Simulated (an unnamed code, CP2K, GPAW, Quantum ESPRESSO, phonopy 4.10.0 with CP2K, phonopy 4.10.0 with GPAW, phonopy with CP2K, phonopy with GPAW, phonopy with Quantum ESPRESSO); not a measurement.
# TlSbS3 (Pm-3m): modes at Γ in several programs, part 2 of 3

Wanted: relaxed cell and Γ modes of TlSbS3 (Pm-3m), from more than one program.

Quantum ESPRESSO 7.5; DFT PBE, plane waves, GBRV ultrasoft pseudopotentials (first level; the others are named where they enter).

So far, highest optical zone-centre mode (no LO-TO term) (cm⁻¹): step 5 (from forces to phonons, Quantum ESPRESSO PBE (own cell)) 173.

The structure was built from a prototype and need not be the compound's stable phase.

## Step 7: Displaced cells, GPAW PBE (own cell)

Level of this step: DFT PBE, scalar-relativistic, plane waves, GPAW PAW setups (GPAW).

forces.py reads:

```python
import os
import numpy as np
from ase.io import read, write
from gpaw import GPAW, PW, FermiDirac
from glob import glob
from ase.parallel import parprint, world

def calculator(label):
    return GPAW(mode=PW(500), xc='PBE', kpts={'size': (8, 8, 8), 'gamma': True}, occupations=FermiDirac(0.1),
                convergence={'forces': 1e-4, 'density': 1e-7}, maxiter=200, txt=label + '.txt')

forces = []
for name in sorted(glob('POSCAR-*')):
    atoms = read(name, format='vasp')
    atoms.calc = calculator(name.replace('POSCAR', 'disp'))
    forces.append(atoms.get_forces())
    parprint(name, 'energy', round(atoms.get_potential_energy(), 6), 'eV  largest force', round(float(abs(forces[-1]).max()), 5), 'eV/A', flush=True)
if world.rank == 0:
    np.save('forces.npy', np.array(forces))
```

POSCAR reads:

```
Tl Sb S 
 1.0000000000000000
     5.0959024999999984    0.0000000000000000    0.0000000000000000
     0.0000000000000000    5.0959024999999984    0.0000000000000000
     0.0000000000000000    0.0000000000000000    5.0959024999999984
 Tl  Sb  S  
   1   1   3
Direct
  0.0000000000000000  0.0000000000000000  0.0000000000000000
  0.5000000000000000  0.5000000000000000  0.5000000000000000
  0.5000000000000000  0.5000000000000000  0.0000000000000000
  0.5000000000000000  0.0000000000000000  0.5000000000000000
  0.0000000000000000  0.5000000000000000  0.5000000000000000
```

displace.py reads:

```python
import phonopy
from phonopy.interface.calculator import read_crystal_structure, write_supercells_with_displacements

cell, info = read_crystal_structure('POSCAR', interface_mode='vasp')
ph = phonopy.Phonopy(cell, supercell_matrix=[1, 1, 1], primitive_matrix='P')
ph.generate_displacements(distance=0.01)
write_supercells_with_displacements('vasp', ph.supercell, ph.supercells_with_displacements)
ph.save('phonopy_disp.yaml')
print(len(ph.supercells_with_displacements), 'displaced supercells of', len(ph.supercell), 'atoms')
```

Command:

```sh
> python displace.py
> mpirun -n 4 gpaw python forces.py
```

Output:

```text
POSCAR-001 energy -18.711779 eV  largest force 0.00243 eV/A
POSCAR-002 energy -18.711747 eV  largest force 0.02233 eV/A
POSCAR-003 energy -18.711724 eV  largest force 0.02117 eV/A
```

Worked out from the results:

```
net force left over, by displaced cell : 5.00e-5, 5.00e-5, 2.00e-5 eV/Å
```

The largest force components lie between 0.0024 and 0.022 eV/Å; forces this small want a tight SCF.

## Step 8: Force constants by phonopy, GPAW PBE (own cell)

phonons.py reads:

```python
import numpy as np
import phonopy

ph = phonopy.load('phonopy_disp.yaml', produce_fc=False, is_nac=False)
f = np.load('forces.npy')
ph.forces = f - f.mean(axis=1, keepdims=True)
ph.produce_force_constants()
ph.symmetrize_force_constants()
ph.run_qpoints([[0, 0, 0]])
print('THz', np.round(ph.qpoints.frequencies[0], 3))
ph.set_irreps([0, 0, 0], degeneracy_tolerance=0.05)
ph.show_irreps()
```

Command:

```sh
> python phonons.py
```

Output:

```text
THz [-3.108 -3.108 -3.108 -2.51  -2.51  -2.51  -0.427 -0.427 -0.427 -0.
 -0.     0.     5.174  5.174  5.174]

-------------------------------
  Irreducible representations
-------------------------------
q-point: [0. 0. 0.]
Point group: m-3m
Point group at q-point: m-3m

Original rotation matrices:

     1         2         3         4         5         6
 --------  --------  --------  --------  --------  --------
  1  0  0  -1  0  0   0 -1  0   0  1  0  -1  0  0   1  0  0
  0  1  0   0 -1  0   1  0  0  -1  0  0   0 -1  0   0  1  0
  0  0  1   0  0 -1   0  0  1   0  0 -1   0  0  1   0  0 -1

     7         8         9        10        11        12
 --------  --------  --------  --------  --------  --------
  0  1  0   0 -1  0   1  0  0  -1  0  0   0 -1  0   0  1  0
 -1  0  0   1  0  0   0 -1  0   0  1  0  -1  0  0   1  0  0
  0  0  1   0  0 -1   0  0 -1   0  0  1   0  0 -1   0  0  1

    13        14        15        16        17        18
 --------  --------  --------  --------  --------  --------
 -1  0  0   1  0  0   0  1  0   0 -1  0   0  0  1   0  0 -1
  0  1  0   0 -1  0   1  0  0  -1  0  0   1  0  0  -1  0  0
  0  0 -1   0  0  1   0  0 -1   0  0  1   0  1  0   0 -1  0

    19        20        21        22        23        24
 --------  --------  --------  --------  --------  --------
  0  0  1   0  0 -1   0  0  1   0  0 -1   0  0  1   0  0 -1
  0 -1  0   0  1  0  -1  0  0   1  0  0   0  1  0   0 -1  0
  1  0  0  -1  0  0   0 -1  0   0  1  0  -1  0  0   1  0  0

    25        26        27        28        29        30
 --------  --------  --------  --------  --------  --------
  0  0 -1   0  0  1   0  0 -1   0  0  1   0  0 -1   0  0  1
  1  0  0  -1  0  0   0 -1  0   0  1  0  -1  0  0   1  0  0
  0 -1  0   0  1  0  -1  0  0   1  0  0   0  1  0   0 -1  0

    31        32        33        34        35        36
 --------  --------  --------  --------  --------  --------
  0  0 -1   0  0  1   0  1  0   0 -1  0   1  0  0  -1  0  0
[...]
37        38        39        40        41        42
 --------  --------  --------  --------  --------  --------
[...]
43        44        45        46        47        48
 --------  --------  --------  --------  --------  --------
[...]
Transformation matrix:

 1.000  0.000  0.000
 0.000  1.000  0.000
 0.000  0.000  1.000

Rotation matrices after transformation matrix:

     E         i        C4        S4       C4^2       sgh
 --------  --------  --------  --------  --------  --------
[...]
C4        S4       C4^2       sgh       C2        sgd
 --------  --------  --------  --------  --------  --------
[...]
C4^2       sgh       C2        sgd       C3        S6
 --------  --------  --------  --------  --------  --------
[...]
C2        sgd       C3        S6        C4        S4
 --------  --------  --------  --------  --------  --------
[...]
C3        S6        C2        sgd       C3        S6
 --------  --------  --------  --------  --------  --------
[...]
C4        S4        C3        S6        C4        S4
 --------  --------  --------  --------  --------  --------
[...]
0  1  0   0 -1  0   0  0  1   0  0 -1   0  0  1   0  0 -1
  1  0  0  -1  0  0   1  0  0  -1  0  0   0 -1  0   0  1  0

    C3        S6        C2        sgd       C3        S6
 --------  --------  --------  --------  --------  --------
  0 -1  0   0  1  0  -1  0  0   1  0  0   0 -1  0   0  1  0
  0  0  1   0  0 -1   0  0  1   0  0 -1   0  0 -1   0  0  1
 -1  0  0   1  0  0   0  1  0   0 -1  0   1  0  0  -1  0  0

    C2        sgd       C3        S6        C4        S4
 --------  --------  --------  --------  --------  --------
 -1  0  0   1  0  0   0  1  0   0 -1  0   1  0  0  -1  0  0
  0  0 -1   0  0  1   0  0 -1   0  0  1   0  0 -1   0  0  1
  0 -1  0   0  1  0  -1  0  0   1  0  0   0  1  0   0 -1  0

Character table:

  1 (  -3.108): T1u
    ( 3,   0.0) ( 3, 180.0) ( 1,   0.0) ( 1, 180.0) ( 1, 180.0) ( 1,   0.0)
    ( 1,   0.0) ( 1, 180.0) ( 1, 180.0) ( 1,   0.0) ( 1, 180.0) ( 1,   0.0)
    ( 1, 180.0) ( 1,   0.0) ( 1, 180.0) ( 1,   0.0) ( 0,   0.0) ( 0,   0.0)
    ( 1, 180.0) ( 1,   0.0) ( 0,   0.0) ( 0,   0.0) ( 1,   0.0) ( 1, 180.0)
    ( 0,   0.0) ( 0,   0.0) ( 1, 180.0) ( 1,   0.0) ( 0,   0.0) ( 0,   0.0)
    ( 1,   0.0) ( 1, 180.0) ( 0,   0.0) ( 0,   0.0) ( 1,   0.0) ( 1, 180.0)
    ( 0,   0.0) ( 0,   0.0) ( 1, 180.0) ( 1,   0.0) ( 0,   0.0) ( 0,   0.0)
    ( 1, 180.0) ( 1,   0.0) ( 0,   0.0) ( 0,   0.0) ( 1,   0.0) ( 1, 180.0)

  4 (  -2.510): T2u
    ( 3,   0.0) ( 3, 180.0) ( 1, 180.0) ( 1,   0.0) ( 1, 180.0) ( 1,   0.0)
    ( 1, 180.0) ( 1,   0.0) ( 1, 180.0) ( 1,   0.0) ( 1,   0.0) ( 1, 180.0)
    ( 1, 180.0) ( 1,   0.0) ( 1,   0.0) ( 1, 180.0) ( 0,   0.0) ( 0,   0.0)
    ( 1,   0.0) ( 1, 180.0) ( 0,   0.0) ( 0,   0.0) ( 1, 180.0) ( 1,   0.0)
    ( 0,   0.0) ( 0,   0.0) ( 1,   0.0) ( 1, 180.0) ( 0,   0.0) ( 0,   0.0)
    ( 1, 180.0) ( 1,   0.0) ( 0,   0.0) ( 0,   0.0) ( 1, 180.0) ( 1,   0.0)
    ( 0,   0.0) ( 0,   0.0) ( 1,   0.0) ( 1, 180.0) ( 0,   0.0) ( 0,   0.0)
    ( 1,   0.0) ( 1, 180.0) ( 0,   0.0) ( 0,   0.0) ( 1, 180.0) ( 1,   0.0)

  7 (  -0.427): T1u
[...]
10 (  -0.000): T1u
[...]
13 (   5.174): T1u
    ( 3,   0.0) ( 3, 180.0) ( 1,   0.0) ( 1, 180.0) ( 1, 180.0) ( 1,   0.0)
    ( 1,   0.0) ( 1, 180.0) ( 1, 180.0) ( 1,   0.0) ( 1, 180.0) ( 1,   0.0)
    ( 1, 180.0) ( 1,   0.0) ( 1, 180.0) ( 1,   0.0) ( 0,   0.0) ( 0,   0.0)
    ( 1, 180.0) ( 1,   0.0) ( 0,   0.0) ( 0,   0.0) ( 1,   0.0) ( 1, 180.0)
    ( 0,   0.0) ( 0,   0.0) ( 1, 180.0) ( 1,   0.0) ( 0,   0.0) ( 0,   0.0)
    ( 1,   0.0) ( 1, 180.0) ( 0,   0.0) ( 0,   0.0) ( 1,   0.0) ( 1, 180.0)
    ( 0,   0.0) ( 0,   0.0) ( 1, 180.0) ( 1,   0.0) ( 0,   0.0) ( 0,   0.0)
    ( 1, 180.0) ( 1,   0.0) ( 0,   0.0) ( 0,   0.0) ( 1,   0.0) ( 1, 180.0)
```

Worked out from the results:

```yaml
highest_optical_zone_centre_mode_no_lo_to_term: 172.6 cm⁻¹
lowest_optical_zone_centre_mode: -103.7 cm⁻¹
```

No LO-TO term; unit eigenvectors of the mass-weighted matrix. The modes at Γ (shares of kinetic energy by element, %) (negative means imaginary):

```tsv
mode	frequency (cm⁻¹)	symmetry	Tl %	Sb %	S %
1	-103.7	T1u	1	22	76
2	-103.7	T1u	1	22	76
3	-103.7	T1u	1	22	76
4	-83.7	T2u	0	0	100
5	-83.7	T2u	0	0	100
6	-83.7	T2u	0	0	100
7	-14.2	T1u	50	37	13
8	-14.2	T1u	50	37	13
9	-14.2	T1u	50	37	13
10	0.0	T1u	48	29	23
11	0.0	T1u	48	29	23
12	0.0	T1u	48	29	23
13	172.6	T1u	0	12	88
14	172.6	T1u	0	12	88
15	172.6	T1u	0	12	88
```

The highest optical mode goes from 173.4 cm⁻¹ in the first level to 172.6 cm⁻¹, in a cell 0.7 % smaller.

## Step 9: The two compared: Quantum ESPRESSO PBE GBRV ultrasoft 40 (own cell) and GPAW PBE 500 (own cell)

Both runs label their modes, so like is set beside like.

Worked out from the results:

```yaml
root_mean_square_difference: 3.8 cm⁻¹
largest_difference: 6.52 cm⁻¹
```

Optical modes, paired by symmetry label. Frequencies side by side, by row:

```tsv
q (reciprocal lattice)	mode	Quantum ESPRESSO PBE GBRV ultrasoft 40 (own cell) (cm⁻¹)	GPAW PBE 500 (own cell) (cm⁻¹)
0 0 0	1	-103.1	-103.7
0 0 0	2	-103.1	-103.7
0 0 0	3	-103.1	-103.7
0 0 0	4	-79.92	-83.72
0 0 0	5	-79.92	-83.72
0 0 0	6	-79.92	-83.72
0 0 0	7	-20.76	-14.24
0 0 0	8	-20.76	-14.24
0 0 0	9	-20.76	-14.24
0 0 0	13	173.4	172.6
0 0 0	14	173.4	172.6
0 0 0	15	173.4	172.6
```

The largest difference on the solved modes is 6.5 cm⁻¹, 3.8 % of the first level's highest frequency, on a mode that goes from 21i to 14i cm⁻¹.

## Step 10: Forces on displaced atoms, CP2K PBE DZVP-MOLOPT-SR-GTH

Gaussian orbitals (DZVP-MOLOPT-SR-GTH) carry the states and a plane-wave grid the density; both limit the forces.

This step: DFT PBE, Gaussian and plane waves, DZVP-MOLOPT-SR-GTH basis, GTH pseudopotentials (CP2K 2026.2).

forces.py reads:

```python
import os
import numpy as np
from ase.io import read, write
from ase.units import Rydberg
from ase.calculators.cp2k import CP2K
from glob import glob

INP = '''&FORCE_EVAL
 &DFT
  &XC
   &XC_FUNCTIONAL PBE
   &END
  &END
  &MGRID
   REL_CUTOFF 60
  &END
  &QS
   EPS_DEFAULT 1E-12
  &END
  &KPOINTS
   SCHEME MONKHORST-PACK 8 8 8
   GAMMA_CENTERED T
  &END
  &SCF
   EPS_SCF 2E-8
   SCF_GUESS ATOMIC
   ADDED_MOS 10
   &DIAGONALIZATION
   &END
   &MIXING
    METHOD BROYDEN_MIXING
    ALPHA 0.2
    NBUFFER 10
   &END
   &SMEAR
    METHOD FERMI_DIRAC
    ELECTRONIC_TEMPERATURE 1160
   &END
  &END
 &END
&END'''

def calculator(label):
    return CP2K(command='mpirun -n 4 cp2k.psmp -s', label=label, xc=None, basis_set='DZVP-MOLOPT-SR-GTH', basis_set_file='BASIS_MOLOPT',
                potential_file='GTH_POTENTIALS', pseudo_potential='GTH-PBE', cutoff=800 * Rydberg, max_scf=200,
                stress_tensor=False, print_level='MEDIUM', inp=INP)

forces = []
for name in sorted(glob('POSCAR-*')):
    atoms = read(name, format='vasp')
    atoms.calc = calculator(name.replace('POSCAR', 'disp'))
    forces.append(atoms.get_forces())
    print(name, 'energy', round(atoms.get_potential_energy(), 6), 'eV  largest force', round(float(abs(forces[-1]).max()), 5), 'eV/A', flush=True)
    atoms.calc.close()
np.save('forces.npy', np.array(forces))
```

POSCAR reads:

```
Tl Sb S 
 1.0000000000000000
     5.1073482999999973    0.0000000000000000    0.0000000000000000
     0.0000000000000000    5.1073482999999973    0.0000000000000000
     0.0000000000000000    0.0000000000000000    5.1073482999999973
 Tl  Sb  S  
   1   1   3
Direct
  0.0000000000000000  0.0000000000000000  0.0000000000000000
  0.5000000000000000  0.5000000000000000  0.5000000000000000
  0.5000000000000000  0.5000000000000000  0.0000000000000000
  0.5000000000000000  0.0000000000000000  0.5000000000000000
  0.0000000000000000  0.5000000000000000  0.5000000000000000
```

displace.py is that of step 7.

Command:

```sh
> python displace.py
> python forces.py
```

Output:

```text
POSCAR-001 energy -2341.24745 eV  largest force 0.003 eV/A
POSCAR-002 energy -2341.247422 eV  largest force 0.02641 eV/A
POSCAR-003 energy -2341.247391 eV  largest force 0.02408 eV/A
```

Worked out from the results:

```
net force left over, by displaced cell : 1.60e-4, 9.00e-5, 1.00e-5 eV/Å
```

The largest force components lie between 0.003 and 0.026 eV/Å; forces this small want a tight SCF.

## Step 11: Force constants by phonopy, CP2K PBE DZVP-MOLOPT-SR-GTH

phonons.py is that of step 8.

Command:

```sh
> python phonons.py
```

Output:

```text
THz [-3.445 -3.445 -3.445 -2.949 -2.949 -2.949 -0.    -0.     0.     0.25
  0.25   0.25   5.528  5.528  5.528]

-------------------------------
  Irreducible representations
-------------------------------
q-point: [0. 0. 0.]
Point group: m-3m
Point group at q-point: m-3m

Original rotation matrices:

     1         2         3         4         5         6
 --------  --------  --------  --------  --------  --------
  1  0  0  -1  0  0   0 -1  0   0  1  0  -1  0  0   1  0  0
  0  1  0   0 -1  0   1  0  0  -1  0  0   0 -1  0   0  1  0
  0  0  1   0  0 -1   0  0  1   0  0 -1   0  0  1   0  0 -1

     7         8         9        10        11        12
 --------  --------  --------  --------  --------  --------
[...]
13        14        15        16        17        18
 --------  --------  --------  --------  --------  --------
[...]
37        38        39        40        41        42
[...]
43        44        45        46        47        48
[...]
Transformation matrix:

 1.000  0.000  0.000
 0.000  1.000  0.000
[...]
C2        sgd       C3        S6        C4        S4
[...]
C3        S6        C2        sgd       C3        S6
[...]
C4        S4        C3        S6        C4        S4
[...]
C3        S6        C2        sgd       C3        S6
 --------  --------  --------  --------  --------  --------
[...]
C2        sgd       C3        S6        C4        S4
 --------  --------  --------  --------  --------  --------
[...]
0  0 -1   0  0  1   0  0 -1   0  0  1   0  0 -1   0  0  1
  0 -1  0   0  1  0  -1  0  0   1  0  0   0  1  0   0 -1  0

Character table:

  1 (  -3.445): T1u
    ( 3,   0.0) ( 3, 180.0) ( 1,   0.0) ( 1, 180.0) ( 1, 180.0) ( 1,   0.0)
    ( 1,   0.0) ( 1, 180.0) ( 1, 180.0) ( 1,   0.0) ( 1, 180.0) ( 1,   0.0)
    ( 1, 180.0) ( 1,   0.0) ( 1, 180.0) ( 1,   0.0) ( 0,   0.0) ( 0,   0.0)
[...]
4 (  -2.949): T2u
[...]
7 (  -0.000): T1u
[...]
10 (   0.250): T1u
[...]
13 (   5.528): T1u
[...]
( 0,   0.0) ( 0,   0.0) ( 1, 180.0) ( 1,   0.0) ( 0,   0.0) ( 0,   0.0)
    ( 1, 180.0) ( 1,   0.0) ( 0,   0.0) ( 0,   0.0) ( 1,   0.0) ( 1, 180.0)
```

Numbers from this step:

| Property | Result |
| --- | --- |
| highest optical zone-centre mode (no LO-TO term) | 184.4 cm⁻¹ |
| lowest optical zone-centre mode | -114.9 cm⁻¹ |

No LO-TO term; unit eigenvectors of the mass-weighted matrix. The modes at Γ (shares of kinetic energy by element, %) (negative means imaginary):

```tsv
mode	frequency (cm⁻¹)	symmetry	Tl %	Sb %	S %
1	-114.9	T1u	1	24	75
2	-114.9	T1u	1	24	75
3	-114.9	T1u	1	24	75
4	-98.4	T2u	0	0	100
5	-98.4	T2u	0	0	100
6	-98.4	T2u	0	0	100
7	0.0	T1u	48	29	23
8	0.0	T1u	48	29	23
9	0.0	T1u	48	29	23
10	8.3	T1u	51	34	15
11	8.3	T1u	51	34	15
12	8.3	T1u	51	34	15
13	184.4	T1u	0	13	87
14	184.4	T1u	0	13	87
15	184.4	T1u	0	13	87
```

The highest optical mode goes from 173 cm⁻¹ in the first level to 184 cm⁻¹ in the same cell.

## Step 12: The two compared: Quantum ESPRESSO PBE GBRV ultrasoft 40 (own cell) and CP2K PBE DZVP-MOLOPT-SR-GTH 800

Worked out from the results:

```yaml
root_mean_square_difference: 19.03 cm⁻¹
largest_difference: 29.1 cm⁻¹
```

Optical modes, paired by symmetry label. Frequencies side by side, by row:

```tsv
q (reciprocal lattice)	mode	Quantum ESPRESSO PBE GBRV ultrasoft 40 (own cell) (cm⁻¹)	CP2K PBE DZVP-MOLOPT-SR-GTH 800 (cm⁻¹)
0 0 0	1	-103.1	-114.9
0 0 0	2	-103.1	-114.9
0 0 0	3	-103.1	-114.9
0 0 0	4	-79.92	-98.37
0 0 0	5	-79.92	-98.37
0 0 0	6	-79.92	-98.37
0 0 0	7	-20.76	8.34
0 0 0	8	-20.76	8.34
0 0 0	9	-20.76	8.34
0 0 0	13	173.4	184.4
0 0 0	14	173.4	184.4
0 0 0	15	173.4	184.4
```

The largest difference on the solved modes is 29.1 cm⁻¹, 17 % of the first level's highest frequency, on a mode that goes from 21i to 8 cm⁻¹.

## Step 13: Forces on displaced atoms, GPAW PBE dzp

Atomic orbitals (dzp) on a grid make a smaller and less complete basis than plane waves.

This step: DFT PBE, scalar-relativistic, numerical atomic orbitals (dzp), GPAW PAW setups (GPAW 26.7.0).

forces.py reads:

```python
import os
import numpy as np
from ase.io import read, write
from gpaw import GPAW, FermiDirac
from glob import glob
from ase.parallel import parprint, world

def calculator(label):
    return GPAW(mode='lcao', basis='dzp', h=0.14, xc='PBE', kpts={'size': (8, 8, 8), 'gamma': True},
                occupations=FermiDirac(0.1), convergence={'density': 1e-7}, maxiter=200, txt=label + '.txt')

forces = []
for name in sorted(glob('POSCAR-*')):
    atoms = read(name, format='vasp')
    atoms.calc = calculator(name.replace('POSCAR', 'disp'))
    forces.append(atoms.get_forces())
    parprint(name, 'energy', round(atoms.get_potential_energy(), 6), 'eV  largest force', round(float(abs(forces[-1]).max()), 5), 'eV/A', flush=True)
if world.rank == 0:
    np.save('forces.npy', np.array(forces))
```

POSCAR is that of step 10.

displace.py is that of step 10.

Command:

```sh
> python displace.py
> mpirun -n 4 gpaw python forces.py
```

Output:

```text
POSCAR-001 energy -17.215074 eV  largest force 0.00421 eV/A
POSCAR-002 energy -17.21512 eV  largest force 0.02762 eV/A
POSCAR-003 energy -17.215015 eV  largest force 0.0308 eV/A
```

Worked out from the results:

| Property | Result |
| --- | --- |
| net force left over, by displaced cell | 0.00501, 0.00924, 0.00719 eV/Å |

The largest force components lie between 0.0042 and 0.031 eV/Å; forces this small want a tight SCF. The forces don't sum to zero: up to 0.0092 eV/Å is left over, a ripple of the grid that the frequencies inherit.

(Continued in part 3 of 3.)

[Host names and launcher messages were left out of these logs when they were recorded.]

[Logs are printed without paths, hosts, clocks, repeated set-up lines and the standing remarks that a program may print on its own settings, such as how far it seeks lower states.]

[Hosts, paths, dates, database ids (printed as entryN), source tags and the programs' standing remarks are cut or masked in the printed files.]
